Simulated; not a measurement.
# Cr(100) / 5 layers LiF / Cr(100): current against voltage

Aim: the current through Cr(100) / 5 layers LiF / Cr(100) against voltage, with the density solved under bias.

Calculated with an electronic-structure code; plane-wave DFT, PBE+D3(BJ), PAW files; relaxation of a short slab with its lowest layers held; PAW set soft_1, in the first sound run; inputs show where later runs differ.

### 1. Set-up

The cell holds 18 atoms: 8 Cr, 5 F and 5 Li. Cell: a = 2.884 Å, b = 2.884 Å, c = 37.400 Å, α = 90.0°, β = 90.0°, γ = 90.0°. It derives from LiF and Cr. Vacuum lies along c.

### 2. Relaxation of a short slab

The distances at the junction aren't known in advance. A short slab of four layers a side finds them cheaply; its lowest layers are held. D3(BJ) dispersion is added in case the barrier binds weakly; it also acts between the metal's atoms, where it tends to overbind.

File input.yaml:

```yaml
crystal:
  lattice:
    - [2.8839, 0.0, 0.0]
    - [0.0, 2.8839, 0.0]
    - [0.0, 0.0, 37.4001480833]
  atoms:
    - { symbol: Cr, position: [0.5, 0.5, 0.1604271723] }
    - { symbol: Cr, position: [0.0, 0.0, 0.1989818325] }
    - { symbol: Cr, position: [0.5, 0.5, 0.2375364926] }
    - { symbol: Cr, position: [0.0, 0.0, 0.2760911528] }
    - { symbol: F, position: [0.0, 0.0, 0.3536309528] }
    - { symbol: Li, position: [0.5, 0.5, 0.3536309528] }
    - { symbol: F, position: [0.5, 0.5, 0.4067620798] }
    - { symbol: Li, position: [0.0, 0.0, 0.4067620798] }
    - { symbol: F, position: [0.0, 0.0, 0.4598932069] }
    - { symbol: Li, position: [0.5, 0.5, 0.4598932069] }
    - { symbol: F, position: [0.5, 0.5, 0.513024334] }
    - { symbol: Li, position: [0.0, 0.0, 0.513024334] }
    - { symbol: F, position: [0.0, 0.0, 0.5661554611] }
    - { symbol: Li, position: [0.5, 0.5, 0.5661554611] }
    - { symbol: Cr, position: [0.0, 0.0, 0.643695261] }
    - { symbol: Cr, position: [0.5, 0.5, 0.6822499212] }
    - { symbol: Cr, position: [0.0, 0.0, 0.7208045814] }
    - { symbol: Cr, position: [0.5, 0.5, 0.7593592416] }
kpoints:
  mp_grid: { grid: [9, 9, 1] }
hamiltonian:
  xc: pbe
  dispersion: d3bj
  pseudopotentials: { kind: paw, paw: { folder: soft_1 } }
scf:
  occupations: { method: fermi_dirac, width: 0.1 }
relax:
  f_tol: 0.03
  max_steps: 80
  constraints: [{ sites: [0, 1] }]
output:
  write_potential: true
  write_density: true
  volumetric_format: npy
```

Run with:

```console
$ dft run input.yaml --threads 4 --pin off --max-ram 15360MiB --backend cpu --events-out ev --progress --plain --runs-dir out
```

Numbers of over 12 decimals in the logs are rounded to 6 here.

What it wrote:

```text
Warning: crystal.symmetry: narrowed to the stabiliser of the relax constraints — unitary ops 16 → 8; lowered at sites 0, 1, 16, 17 (the operations that carried what is held of a site onto what its image site leaves free; the constrained walk keeps no symmetry that its constraints do not admit)
Engine: dft, aarch64-unknown-linux-gnu
Pseudopotentials: kind: paw
Pseudopotential: Cr, paw, valence charge 14, recommended cutoff 420 eV (normal), soft_1/Cr.paw
Pseudopotential: F, paw, valence charge 7, recommended cutoff 420 eV (normal), soft_1/F.paw
Pseudopotential: Li, paw, valence charge 3, recommended cutoff 420 eV (normal), soft_1/Li.paw
Functional definition: PBE
  parameter kappa = 0.804
  parameter beta = 0.066725
  exchange = pbe_x(kappa = kappa, mu = beta*pi^2/3)
  correlation = pbe_c(beta = beta)
Crystal: 18 atoms, lattice volume = 311.053 Å³
Basis set: ecut = 420 eV, 6057 PW (Γ), exchange–correlation on 40×40×500 points (8 copies of the dense FFT grid, shifted against one another)
Bands: 99, of which v1, the nominal top of the filled ones, is band 81 counted from 1 (80 counted from 0)
Symmetry: 8 space group operations
k-points: 15 of 81
Non-local potential: Cr, projectors of the file, l = 0: 3, l = 1: 2, l = 2: 3, l = 3: 1
Non-local potential: F, projectors of the file, l = 0: 2, l = 1: 2, l = 2: 1
Non-local potential: Li, projectors of the file, l = 0: 3, l = 1: 2, l = 2: 1
PAW form: soft (Blöchl's): semilocal exchange-correlation on the pseudo side does not see the compensation charge
PAW one-centre angular grid: Cr, 590 points (default); XC on 64 Gauss nodes
PAW one-centre angular grid: F, 110 points (default); XC on 64 Gauss nodes
PAW one-centre angular grid: Li, 110 points (default); XC on 96 Gauss nodes
Initial density: superposition of atomic densities (neutral atoms: chi_scale 0, normalization atom)
Initial wavefunctions: pseudopotential atomic-orbital guess
Functional: x = pbe(κ = 0.804, μ = 0.219515), c = pbe(β = 0.066725)
SCF iter   1: F=—  HF=-32118.092496 eV  |F-HF|=—  |Δ(HF+E_count)|=         —  Δρ=1.61e-1  dr2=1.58e2  ethr=3.10e-3  ⟨swp⟩=8.3  Hψ=6060  notcnv=0
preconditioner: auto → LDOS  [metal: Δε(μ)=0.022 eV  Ē_g=7.271 eV  σ=0.100 eV  W_gap=0.05  n_scr=80 (ndim 8)  ℏωp=18.6 eV  f_vac=0.313  D(μ)=12.17/eV (n_scr^D=106)  β→1.0]
SCF iter   2: F=—  HF=-32131.927813 eV  |F-HF|=—  |Δ(HF+E_count)|=    1.38e1  Δρ=2.33e-1  dr2=2.59e2  ethr=3.10e-3  ⟨swp⟩=5.6  Hψ=4237  notcnv=0
SCF iter   3: F=—  HF=-32100.833042 eV  |F-HF|=—  |Δ(HF+E_count)|=    3.11e1  Δρ=5.79e-2  dr2=1.55e1  ethr=3.10e-3  ⟨swp⟩=3.9  Hψ=3834  notcnv=0
SCF iter   4: F=—  HF=-32099.233521 eV  |F-HF|=—  |Δ(HF+E_count)|=    1.60e0  Δρ=3.82e-2  dr2=7.63e0  ethr=3.10e-3  ⟨swp⟩=2.7  Hψ=3179  notcnv=0
SCF iter   5: F=—  HF=-32098.938372 eV  |F-HF|=—  |Δ(HF+E_count)|=   2.95e-1  Δρ=1.43e-2  dr2=1.52e0  ethr=3.10e-3  ⟨swp⟩=2.0  Hψ=2409  notcnv=0
SCF iter   6: F=—  HF=-32098.930948 eV  |F-HF|=—  |Δ(HF+E_count)|=   7.42e-3  Δρ=3.35e-3  dr2=3.20e-2  ethr=9.39e-4  ⟨swp⟩=2.3  Hψ=1722  notcnv=0
SCF iter   7: F=—  HF=-32098.928069 eV  |F-HF|=—  |Δ(HF+E_count)|=   2.88e-3  Δρ=1.26e-3  dr2=9.31e-3  ethr=1.98e-5  ⟨swp⟩=2.1  Hψ=2288  notcnv=0
SCF iter   8: F=—  HF=-32098.929281 eV  |F-HF|=—  |Δ(HF+E_count)|=   1.21e-3  Δρ=5.60e-4  dr2=2.63e-3  ethr=5.75e-6  ⟨swp⟩=1.5  Hψ=1575  notcnv=0
SCF iter   9: F=—  HF=-32098.929478 eV  |F-HF|=—  |Δ(HF+E_count)|=   1.97e-4  Δρ=3.72e-4  dr2=8.59e-4  ethr=1.62e-6  ⟨swp⟩=1.9  Hψ=1794  notcnv=0
SCF iter  10: F=—  HF=-32098.929505 eV  |F-HF|=—  |Δ(HF+E_count)|=   2.71e-5  Δρ=2.44e-4  dr2=4.88e-4  ethr=5.30e-7  ⟨swp⟩=1.6  Hψ=1631  notcnv=0
SCF iter  11: F=—  HF=-32098.929508 eV  |F-HF|=—  |Δ(HF+E_count)|=   2.91e-6  Δρ=9.40e-5  dr2=5.05e-5  ethr=3.01e-7  ⟨swp⟩=1.3  Hψ=1521  notcnv=0
SCF iter  12: F=-32098.929506 eV  HF=-32098.929507 eV  |F-HF|=1.27e-6  |Δ(HF+E_count)|=   6.00e-7  Δρ=1.67e-5  dr2=2.28e-6  ethr=1.39e-8  ⟨swp⟩=11.5  Hψ=13030  notcnv=0
SCF 1 converged in 12 iterations: F = -32098.929506 eV  dr2 = 2.28e-6
  greatest PAW one-centre occupation: 1.000 electrons in one spin orbital (limit 2), on the Cr atom at site 1 (counted from 0), in its partial waves of l = 0
relax step   1: F+E_penalty+E_count = -32098.92950613 eV  Δ(F+E_penalty+E_count) = +0.000e0 eV  max|allowed force component| = 1.641e0 eV/Å  Δτ_max = 0.0000 Å  (12 SCF iters, dr2 threshold 2.25e-5 eV, accepted)
Initial density: handed on by an earlier stage of this run
Initial wavefunctions: those handed on with the density
SCF iter   1: F=—  HF=-32099.702171 eV  |F-HF|=—  |Δ(HF+E_count)|=         —  Δρ=3.84e-2  dr2=1.75e1  ethr=3.10e-3  ⟨swp⟩=5.5  Hψ=3553  notcnv=0
preconditioner: auto → LDOS  [metal: Δε(μ)=0.013 eV  Ē_g=4.591 eV  σ=0.100 eV  W_gap=0.03  n_scr=80 (ndim 8)  ℏωp=18.6 eV  f_vac=0.322  D(μ)=13.80/eV (n_scr^D=116)  β→1.0]
SCF iter   2: F=—  HF=-32099.518299 eV  |F-HF|=—  |Δ(HF+E_count)|=   1.84e-1  Δρ=2.47e-2  dr2=2.85e0  ethr=3.10e-3  ⟨swp⟩=2.1  Hψ=1877  notcnv=0
SCF iter   3: F=—  HF=-32099.435987 eV  |F-HF|=—  |Δ(HF+E_count)|=   8.23e-2  Δρ=1.35e-2  dr2=8.82e-1  ethr=1.76e-3  ⟨swp⟩=2.1  Hψ=1986  notcnv=0
SCF iter   4: F=—  HF=-32099.404706 eV  |F-HF|=—  |Δ(HF+E_count)|=   3.13e-2  Δρ=1.98e-3  dr2=1.86e-2  ethr=5.45e-4  ⟨swp⟩=2.0  Hψ=1870  notcnv=0
SCF iter   5: F=—  HF=-32099.403324 eV  |F-HF|=—  |Δ(HF+E_count)|=   1.38e-3  Δρ=4.59e-4  dr2=2.16e-3  ethr=1.15e-5  ⟨swp⟩=2.0  Hψ=1872  notcnv=0
SCF iter   6: F=—  HF=-32099.403469 eV  |F-HF|=—  |Δ(HF+E_count)|=   1.45e-4  Δρ=2.59e-4  dr2=5.11e-4  ethr=1.33e-6  ⟨swp⟩=2.0  Hψ=1969  notcnv=0
SCF iter   7: F=—  HF=-32099.403523 eV  |F-HF|=—  |Δ(HF+E_count)|=   5.43e-5  Δρ=1.96e-4  dr2=2.10e-4  ethr=3.16e-7  ⟨swp⟩=2.0  Hψ=1889  notcnv=0
SCF iter   8: F=-32099.403508 eV  HF=-32099.403524 eV  |F-HF|=1.53e-5  |Δ(HF+E_count)|=   6.08e-7  Δρ=5.88e-5  dr2=2.44e-5  ethr=6.17e-8  ⟨swp⟩=10.5  Hψ=11976  notcnv=0
SCF 2 converged in 8 iterations: F = -32099.403508 eV  dr2 = 2.44e-5
  greatest PAW one-centre occupation: 1.000 electrons in one spin orbital (limit 2), on the Cr atom at site 16 (counted from 0), in its partial waves of l = 0
relax step   2: F+E_penalty+E_count = -32099.40350838 eV  Δ(F+E_penalty+E_count) = -4.740e-1 eV  max|allowed force component| = 1.315e0 eV/Å  Δτ_max = 0.1945 Å  (8 SCF iters, dr2 threshold 1.00e-4 eV, accepted)
SCF iter   1: F=—  HF=-32100.053114 eV  |F-HF|=—  |Δ(HF+E_count)|=         —  Δρ=4.38e-2  dr2=2.31e1  ethr=3.10e-3  ⟨swp⟩=4.9  Hψ=3556  notcnv=0
preconditioner: auto → LDOS  [metal: Δε(μ)=0.037 eV  Ē_g=4.735 eV  σ=0.100 eV  W_gap=0.09  n_scr=80 (ndim 8)  ℏωp=18.6 eV  f_vac=0.329  D(μ)=11.60/eV (n_scr^D=98)  β→1.0]
[...]
relax step  12: F+E_penalty+E_count = -32100.39831621 eV  Δ(F+E_penalty+E_count) = -5.119e-2 eV  max|allowed force component| = 6.783e-2 eV/Å  Δτ_max = 0.1968 Å  (10 SCF iters, dr2 threshold 1.34e-5 eV, accepted)
relax step  13: F+E_penalty+E_count = -32100.42609884 eV  Δ(F+E_penalty+E_count) = -2.778e-2 eV  max|allowed force component| = 9.080e-2 eV/Å  Δτ_max = 0.1902 Å  (12 SCF iters, dr2 threshold 1.07e-6 eV, accepted)
relax step  14: F+E_penalty+E_count = -32100.43303305 eV  Δ(F+E_penalty+E_count) = -6.934e-3 eV  max|allowed force component| = 2.273e-1 eV/Å  Δτ_max = 0.1950 Å  (10 SCF iters, dr2 threshold 1.91e-6 eV, accepted)
relax step  15: F+E_penalty+E_count = -32100.43660374 eV  Δ(F+E_penalty+E_count) = -3.571e-3 eV  max|allowed force component| = 5.669e-2 eV/Å  Δτ_max = 0.0381 Å  (6 SCF iters, dr2 threshold 5.17e-5 eV, accepted)
SCF iter   1: F=—  HF=-32100.446408 eV  |F-HF|=—  |Δ(HF+E_count)|=         —  Δρ=6.72e-3  dr2=6.12e-1  ethr=7.49e-4  ⟨swp⟩=2.0  Hψ=2280  notcnv=0
preconditioner: auto → LDOS  [metal: Δε(μ)=0.059 eV  Ē_g=5.375 eV  σ=0.100 eV  W_gap=0.15  n_scr=80 (ndim 8)  ℏωp=18.6 eV  f_vac=0.378  D(μ)=13.11/eV (n_scr^D=116)  β→1.0]
SCF iter   2: F=—  HF=-32100.440987 eV  |F-HF|=—  |Δ(HF+E_count)|=   5.42e-3  Δρ=4.67e-3  dr2=1.00e-1  ethr=3.78e-4  ⟨swp⟩=1.0  Hψ=1710  notcnv=0
SCF iter   3: F=—  HF=-32100.439178 eV  |F-HF|=—  |Δ(HF+E_count)|=   1.81e-3  Δρ=3.02e-3  dr2=4.30e-2  ethr=6.18e-5  ⟨swp⟩=2.0  Hψ=1822  notcnv=0
SCF iter   4: F=—  HF=-32100.437819 eV  |F-HF|=—  |Δ(HF+E_count)|=   1.36e-3  Δρ=5.54e-4  dr2=1.50e-3  ethr=2.65e-5  ⟨swp⟩=1.6  Hψ=1509  notcnv=0
SCF iter   5: F=—  HF=-32100.437757 eV  |F-HF|=—  |Δ(HF+E_count)|=   6.18e-5  Δρ=8.09e-5  dr2=1.47e-4  ethr=9.25e-7  ⟨swp⟩=2.0  Hψ=1806  notcnv=0
SCF iter   6: F=—  HF=-32100.437780 eV  |F-HF|=—  |Δ(HF+E_count)|=   2.22e-5  Δρ=4.59e-5  dr2=3.56e-5  ethr=9.10e-8  ⟨swp⟩=2.0  Hψ=2026  notcnv=0
SCF iter   7: F=—  HF=-32100.437465 eV  |F-HF|=—  |Δ(HF+E_count)|=   3.15e-4  Δρ=2.30e-5  dr2=4.92e-6  ethr=2.20e-8  ⟨swp⟩=2.5  Hψ=2678  notcnv=0
SCF iter   8: F=—  HF=-32100.437466 eV  |F-HF|=—  |Δ(HF+E_count)|=   5.47e-7  Δρ=1.15e-5  dr2=2.78e-6  ethr=3.04e-9  ⟨swp⟩=2.0  Hψ=1836  notcnv=0
SCF iter   9: F=—  HF=-32100.437466 eV  |F-HF|=—  |Δ(HF+E_count)|=   1.87e-7  Δρ=9.42e-6  dr2=6.04e-7  ethr=1.71e-9  ⟨swp⟩=2.0  Hψ=1930  notcnv=0
SCF iter  10: F=-32100.437466 eV  HF=-32100.437466 eV  |F-HF|=2.75e-8  |Δ(HF+E_count)|=   7.87e-9  Δρ=2.33e-6  dr2=5.05e-8  ethr=6.17e-11  ⟨swp⟩=8.5  Hψ=10528  notcnv=0
WARN: dispersion: an atom stands within reach of a switch of its C6 between two reference coordination numbers of its element: through that C6 alone, e_disp changes by 0.025 eV or more while the distances to its neighbours run over a stretch of 0.05 Å that contains this geometry (sites counted from 0 in the run's list of atoms or, in a supercell that it derives, in that cell's: here a list of 18) — site 0 (Cr): coordination number 6.693 (about 6.25 to 7.14 with every neighbour 0.05 Å farther or nearer), switch near 6.223 between the references 10.619 (weight 1.00) and 1.827 (weight 0.00), e_disp changing by some 0.03 eV. [rest of the remark cut]
SCF 16 converged in 10 iterations: F = -32100.437466 eV  dr2 = 5.05e-8
relax step  16: F+E_penalty+E_count = -32100.43746570 eV  Δ(F+E_penalty+E_count) = -8.620e-4 eV  max|allowed force component| = 1.998e-2 eV/Å  Δτ_max = 0.0175 Å  (10 SCF iters, accepted)
NSCF: frozen V_eff on 15 k-points
the band table was solved once a step of the walk had ended and its energy, with any forces and stress, was formed, with the checks that follow a solve (6001 applications of the Hamiltonian). They found nothing against the state; the energy, forces and stress were not computed again (output.eigenvalues in the input reference)
WARN: The output density's exchange-correlation potential varies sharply where the density is thin. Do not read a vacuum level from v_tot or v_xc, or from such a field of the output density. On a cell that repeats whose density bears no net charge and no dipole along the vacuum's axis use v_es (v_loc + v_h of the components); under efield.dipole_correction with no amplitude use v_es + v_field, which holds any externa [...]
SCF converged after 10 iterations
Free energy (F): -32100.437466 eV
Harris-Foulkes:  -32100.437466 eV  (|F-HF|=2.75e-8)
Internal energy: -32100.008293 eV  (E = F + TS)
E sigma→0 (E₀):  -32100.222879 eV
Entropy (-TS):   -0.429173 eV (-23.843 meV/atom)
Fermi energy:    5.905185 eV
--- Per-component energies (eV) ---
  E_band       = -3278.236553
  E_kinetic    = 3503.152992
  E_local      = -250453.747121  (includes V_loc(G=0)·N_el)
  E_nonlocal   = 684.303439
  E_hartree    = 123673.264876
  E_xc         = -1358.961972
  E_vxc        = -1734.030409  (∫ρ·V_xc dr)
  E_paw        = -10902.396040  (= ΣΔE_a)
  E_vpaw       = -2624.459241  (= ΣTr[D̂ρ^β])
  E_aug_tail   = 0.011298  (compensation charges beyond the density's cutoff)
  E_ewald      = 102759.053755
  E_disp       = -4.689520  (pairwise vdW)
  E_smearing   = -0.429173  (= −TS)
  E_closure    = 0.000000  (closes the sum)
  Σ components = -32100.437466   (vs F -32100.437466, Δ=0.00e0)
--- Forces (eV/Å), atoms counted from 1 ---
  atom   1  Cr     0.00000000     0.00000000     1.85277628
  atom   2  Cr    -0.00000000     0.00000000    -1.82848050
  atom   3  Cr    -0.00000000     0.00000000    -0.01227840
  atom   4  Cr     0.00000000     0.00000000    -0.01997832
  atom   5  F     -0.00000000     0.00000000    -0.00377622
  atom   6  Li     0.00000000     0.00000000     0.00901534
  atom   7  F     -0.00000000     0.00000000    -0.00230840
  atom   8  Li    -0.00000000     0.00000000    -0.00038893
  atom   9  F      0.00000000     0.00000000    -0.01295206
  atom  10  Li     0.00000000     0.00000000     0.01132002
  atom  11  F     -0.00000000     0.00000000     0.00642463
  atom  12  Li     0.00000000     0.00000000    -0.00471853
  atom  13  F      0.00000000     0.00000000     0.01242686
  atom  14  Li     0.00000000     0.00000000     0.00389568
  atom  15  Cr     0.00000000     0.00000000     0.00161810
  atom  16  Cr    -0.00000000     0.00000000    -0.00015738
  atom  17  Cr    -0.00000000     0.00000000    -0.01142076
  atom  18  Cr     0.00000000     0.00000000    -0.00104798
  max |Σ_I F_I| component: 3.06e-5 eV/Å
--- Band table (eV; the first three rows and the last of 15) ---
  k-point 0: bands = [... 77 lower, 5.6733, 5.6733, 5.7350, 5.7351, 5.7351, 5.8028, 6.2193, 6.2570, ... 14 higher]
  k-point 1: bands = [... 77 lower, 5.6418, 5.7319, 5.7761, 5.7837, 5.8808, 5.9425, 6.0114, 6.2327, ... 14 higher]
  k-point 2: bands = [... 77 lower, 5.4139, 5.6648, 5.6915, 5.7051, 5.8151, 5.9015, 6.3840, 6.5867, ... 14 higher]
  k-point 14: bands = [... 77 lower, 6.2222, 6.4891, 6.5924, 6.6922, 6.7937, 6.9561, 7.0344, 7.0943, ... 14 higher]
--- Relaxed structure (16 steps of the walk, 16 accepted, 0 SCFs on fresh bases) ---
  F+E_penalty+E_count = -32100.43746570 eV   max|allowed force component| = 1.998e-2 eV/Å
  atoms:
    - { symbol: Cr, position: [0.5, 0.5, 0.160427] }
    - { symbol: Cr, position: [0.0, 0.0, 0.198982] }
    - { symbol: Cr, position: [0.5, 0.5, 0.238530] }
    - { symbol: Cr, position: [0, 0.0, 0.270785] }
    - { symbol: F, position: [0, 0.0, 0.327948] }
    - { symbol: Li, position: [0.5, 0.5, 0.325558] }
    - { symbol: F, position: [0.5, 0.5, 0.379964] }
    - { symbol: Li, position: [0, 0.0, 0.380482] }
    - { symbol: F, position: [0, 0.0, 0.432866] }
    - { symbol: Li, position: [0.5, 0.5, 0.432866] }
    - { symbol: F, position: [0.5, 0.5, 0.485681] }
    - { symbol: Li, position: [0, 0.0, 0.485357] }
    - { symbol: F, position: [0, 0.0, 0.537747] }
    - { symbol: Li, position: [0.5, 0.5, 0.540184] }
    - { symbol: Cr, position: [0, 0.0, 0.595098] }
    - { symbol: Cr, position: [0.5, 0.5, 0.625325] }
    - { symbol: Cr, position: [0, 0.0, 0.668263] }
    - { symbol: Cr, position: [0.5, 0.5, 0.698425] }
```

Run time: 4.9 min. Hardware: 4 threads of Arm Neoverse V1, shared host; peak memory 1.1 GiB; 19 min of CPU time.

This run has no spin polarisation, although Cr can carry a moment.

The steps of the relaxation:

| step | energy less that of the first step (eV) | largest force component (eV/Å) |
| --- | --- | --- |
| 1 | 0.0000 | 1.6407 |
| 2 | -0.4740 | 1.3154 |
| 3 | -0.7423 | 0.4964 |
| 4 | -0.8600 | 0.3319 |
| 5 | -0.9918 | 0.1854 |
| 6 | -1.0841 | 0.2551 |
| 7 | -1.1500 | 0.1672 |
| 8 | -1.2229 | 0.2322 |
| 9 | -1.2932 | 0.1092 |
| 10 | -1.3552 | 0.1717 |
| 11 | -1.4176 | 0.1409 |
| 12 | -1.4688 | 0.0678 |
| 13 | -1.4966 | 0.0908 |
| 14 | -1.5035 | 0.2273 |
| 15 | -1.5071 | 0.0567 |
| 16 | -1.5080 | 0.0200 |

The atoms that moved most (Å):

| atom | dx | dy | dz | length |
| --- | --- | --- | --- | --- |
| Cr18 | 0.000 | 0.000 | -2.279 | 2.279 |
| Cr16 | 0.000 | 0.000 | -2.129 | 2.129 |
| Cr17 | 0.000 | 0.000 | -1.965 | 1.965 |
| Cr15 | 0.000 | 0.000 | -1.818 | 1.818 |
| F13 | 0.000 | 0.000 | -1.062 | 1.062 |
| Li6 | 0.000 | 0.000 | -1.050 | 1.050 |
| Li12 | 0.000 | 0.000 | -1.035 | 1.035 |
| F11 | 0.000 | 0.000 | -1.023 | 1.023 |

Numbers from this step:

| Property | Result |
| --- | --- |
| free energy | -32100.4375 eV |
| energy at zero smearing | -32100.2229 eV |
| Fermi energy | 5.905 eV |

One spacing between layers goes from 2.90 Å at the start to 2.05 Å. The largest force component on a free atom ends at 0.020 eV/Å, under the tolerance of 0.03, after 16 steps.

[end of part 1 of 2]

[Logs are printed without paths, hosts, clocks, repeated set-up lines and the standing remarks that a program may print on its own settings, such as how far it seeks lower states.]

[Hosts, paths, dates, database ids (printed as entryN), source tags and the programs' standing remarks are cut or masked in the printed files.]
